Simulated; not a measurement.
# MoSi2N4/MoSi2N4 (MoSi2N4 type bilayer): band gap by G0W0 on PBE, part 3 of 3

How far does one-shot GW move the PBE gap of MoSi2N4/MoSi2N4 (MoSi2N4 type bilayer)?

PBE, then G0W0 on it, plane waves, PAW. Known limits of the many-body steps: not at the basis limit; coarse mesh for a sheet; no spin-orbit coupling.

So far. Step 3 (Bands along the symmetry lines): The gap is indirect, with the least direct gap 0.40 eV higher. Step 4 (The quasiparticle correction): The gap on the mesh goes from 1.70 eV to 2.46 eV, a correction of +0.76 eV. Between the two edge states, bare exchange in place of the xc potential would open the gap by 5.48 eV, and correlation takes back 4.72 eV.

## 5. What spin-orbit coupling does to the gap

The many-body steps leave out spin-orbit coupling, so its effect is taken from a two-component run, with twice the bands.

This step: DFT, PBE with spin-orbit coupling, plane waves, PAW; PAW set soft_1.

Contents of input.yaml:

```yaml
crystal:
  lattice:
    - [2.8944902083, 0.0, 0.0]
    - [-1.4472451041, 2.5067020514, 0.0]
    - [0.0, 0.0, 56.7]
  atoms:
    - { symbol: Mo, position: [0.0, 0.0, 0.4137932901] }
    - { symbol: "N", position: [0.3333333333, 0.6666666667, 0.4357039036] }
    - { symbol: "N", position: [0.3333333333, 0.6666666667, 0.3918716826] }
    - { symbol: Si, position: [0.3333333333, 0.6666666667, 0.4663730812] }
    - { symbol: Si, position: [0.3333333333, 0.6666666667, 0.3611838387] }
    - { symbol: "N", position: [0.6666666667, 0.3333333333, 0.4752382644] }
    - { symbol: "N", position: [0.6666666667, 0.3333333333, 0.3521819916] }
    - { symbol: Mo, position: [0.0, 0.0, 0.5862067099] }
    - { symbol: "N", position: [0.6666666667, 0.3333333333, 0.6081283174] }
    - { symbol: "N", position: [0.6666666667, 0.3333333333, 0.5642960964] }
    - { symbol: Si, position: [0.6666666667, 0.3333333333, 0.6388161613] }
    - { symbol: Si, position: [0.6666666667, 0.3333333333, 0.5336269188] }
    - { symbol: "N", position: [0.3333333333, 0.6666666667, 0.6478180084] }
    - { symbol: "N", position: [0.3333333333, 0.6666666667, 0.5247617356] }
  periodic: [true, true, false]
kpoints:
  mp_grid: { grid: [9, 9, 1] }
  band_path:
    path: [[0.0, 0.0, 0.0], [0.5, 0.0, 0.0], [0.3333333333, 0.3333333333, 0.0]]
    npoints: 1
hamiltonian:
  xc: pbe
  pseudopotentials: { kind: paw_fr, paw: { folder: soft_1 } }
scf:
  occupations: { method: fixed }
  n_extra_bands: 16
magnetization:
  noncollinear: true
  spin_orbit: true
output:
  eigenvalues: true
  forces: true
  stress: true
  write_density: true
  write_potential: true
  elf: true
  volumetric_format: npy
```

Started as:

```console
$ dft run input.yaml --threads 8 --pin off --max-ram 17510MiB --backend cpu --events-out ev --progress --plain --runs-dir out
```

Numbers of over 12 decimals in the logs are rounded to 6 here.

The program printed:

```text
[...]
non-collinear run that drives no moment, with spin-orbit: no starting moment large enough to seed its density (crystal.atoms[].spin), no starting occupations that ask for one, no magnetisation constraint and no magnetic field, so the semilocal B_xc is pinned to zero
Crystal: 14 atoms, lattice volume = 411.394 Å³
Basis set: ecut = 420 eV, 8049 PW (Γ), exchange–correlation on 40×40×768 points (8 copies of the dense FFT grid, shifted against one another)
Bands: 100, of which v1, the nominal top of the filled ones, is band 84 counted from 1 (83 counted from 0)
Symmetry: 12 space group operations + 12 with time reversal
[...]
k-points: 12 of 81
Projection manifold: j_resolved (fully-relativistic pseudo-atomic orbitals)
[...]
SCF iter   1: F=—  HF=-15561.978478 eV  |F-HF|=—  |Δ(HF+E_count)|=         —  Δρ=1.23e-1  dr2=7.30e1  dr2_m=0.00e0 (ungated)  ethr=3.10e-3  |M|=0.00e0 ∫|m|=0.00e0 μB  |m|>n=0.0e0 m-floor=0.0e0 τ_xc=0.0e0  β_m=0.30  ⟨swp⟩=7.8  Hψ=4228  notcnv=0  defer=142
[...]
spin=Noncollinear: Resta preconditioning applied to the charge; magnetization (m_x, m_y, m_z) channels mix plain (no charge-response kernel on spin).
SCF iter   2: F=—  HF=-15544.183250 eV  |F-HF|=—  |Δ(HF+E_count)|=    1.78e1  Δρ=4.07e-2  dr2=6.59e0  dr2_m=0.00e0 (ungated)  ethr=3.10e-3  |M|=0.00e0 ∫|m|=0.00e0 μB  |m|>n=0.0e0 m-floor=0.0e0 τ_xc=0.0e0  β_m=0.34  ⟨swp⟩=6.2  Hψ=2120  notcnv=0  defer=124
[...]
Free energy (F): -15542.525322 eV
[...]
Internal energy: -15542.525322 eV  (E = F + TS)
E sigma→0 (E₀):  -15542.525322 eV
Fermi energy:    -5.303001 eV
[...]
--- Forces (eV/Å), atoms counted from 1 ---
  atom   1  Mo    -0.00000000     0.00000000    -0.01982025
  atom   2  N     -0.00000000     0.00000000     0.00774508
  atom   3  N     -0.00000000     0.00000000    -0.01876900
  atom   4  Si     0.00000000     0.00000000     0.01694088
  atom   5  Si     0.00000000     0.00000000    -0.12944056
  atom   6  N     -0.00000000    -0.00000000     0.01263526
  atom   7  N      0.00000000    -0.00000000    -0.06783200
  atom   8  Mo     0.00000000    -0.00000000     0.01982025
  atom   9  N     -0.00000000    -0.00000000     0.01876900
  atom  10  N      0.00000000    -0.00000000    -0.00774508
  atom  11  Si    -0.00000000    -0.00000000     0.12944056
  atom  12  Si    -0.00000000    -0.00000000    -0.01694088
  atom  13  N     -0.00000000     0.00000000     0.06783200
  atom  14  N      0.00000000     0.00000000    -0.01263526
  max |Σ_I F_I| component: 3.24e-17 eV/Å
--- 2D stress c σ (N/m, compression-positive) ---
        9.092637       0.000000       0.000000
        0.000000       9.092637       0.000000
        0.000000       0.000000       0.000000
  P = ½ c Tr σ = 9.0926 N/m
--- Band table (eV; the first three rows and the last of 12) ---
  k-point 0: bands = [... 80 lower, -5.4093, -5.4093, -5.3030, -5.3030, -2.6104, -2.6104, -2.6097, -2.6097, ... 12 higher]
  k-point 1: bands = [... 80 lower, -5.6426, -5.6426, -5.5972, -5.5972, -2.7674, -2.7674, -2.7023, -2.7023, ... 12 higher]
  k-point 2: bands = [... 80 lower, -6.3444, -6.3444, -6.3271, -6.3271, -2.7114, -2.7114, -2.6763, -2.6763, ... 12 higher]
  k-point 11: bands = [... 80 lower, -5.7676, -5.7676, -5.6378, -5.6378, -3.6049, -3.6049, -3.6020, -3.6020, ... 12 higher]
[key lines of the parts left out:]
SCF converged after 12 iterations
Magnetization: |M| = 0.0000 μB,  M = (+0.0000, +0.0000, +0.0000) μB
```

Elapsed: 40 s, on 8 threads of Arm Neoverse V2, shared host; peak memory 4.6 GiB; 5.1 min of CPU time.

This step gave:

```yaml
gap: 1.698 eV
valence_top_at: Γ
conduction_bottom_at: K
least_direct_gap: 2.033 eV
cell_height: 56.70 Å
thickness_between_outer_atoms: 16.76 Å
ionisation_potential_top_face: 5.303 eV
electron_affinity_top_face: 3.605 eV
```

The gap is that of PBE.

With spin-orbit coupling the PBE gap goes from 1.701 eV to 1.698 eV, a change of −0.003 eV, read at the same corners and edge points and on the mesh. Added to the G0W0 gap, 2.458 eV, it gives 2.455 eV.

## 6. Outcome

* PBE gap: 1.70 eV, indirect
* G0W0 gap on the mesh: 2.46 eV, from k = Γ to k = (0.333, 0.333, 0.000)
* with the spin-orbit change: 2.45 eV
* GW settings: 6×6×1 mesh, 381 empty bands, screening to 55 eV, PAW set soft_1 files
* known limits: not at the basis limit; coarse mesh for a sheet

The correction moves the gap on the mesh from 1.70 eV to 2.46 eV (+0.76 eV): the valence edge shifts by +0.33 eV and the conduction edge by +1.09 eV on the run's own scale; in a sheet such absolute shifts are far from their band limit. Z is 0.76 and 0.76 at the edges, as usual for well-defined quasiparticles. The GW step took 1.8 min, about 18 times the 6.3 s of the PBE step. The run is at finite bands, cutoff and mesh; with a second rung (195 bands and 30 eV gave 2.52 eV, 423 bands and 55 eV 2.46 eV), a line in one over the bands estimates the limit at 2.41 eV on this mesh. The mesh in the plane is coarse for a sheet; gap and any exciton binding can still move on denser ones.

[Paths, hosts, dates, memory and timing lines, banners, echoed tables and standing remarks are left out of the program output.]

[Logs are printed without paths, hosts, clocks, repeated set-up lines and the standing remarks that a program may print on its own settings, such as how far it seeks lower states.]

[Runs of the session that timed out or met a known fault of the program may be left out.]

[Cells called generated may have been cut or substituted from an entry of the Crystallography Open Database or the Materials Project.]

[Hosts, paths, dates, database ids (printed as entryN), source tags and the programs' standing remarks are cut or masked in the printed files.]
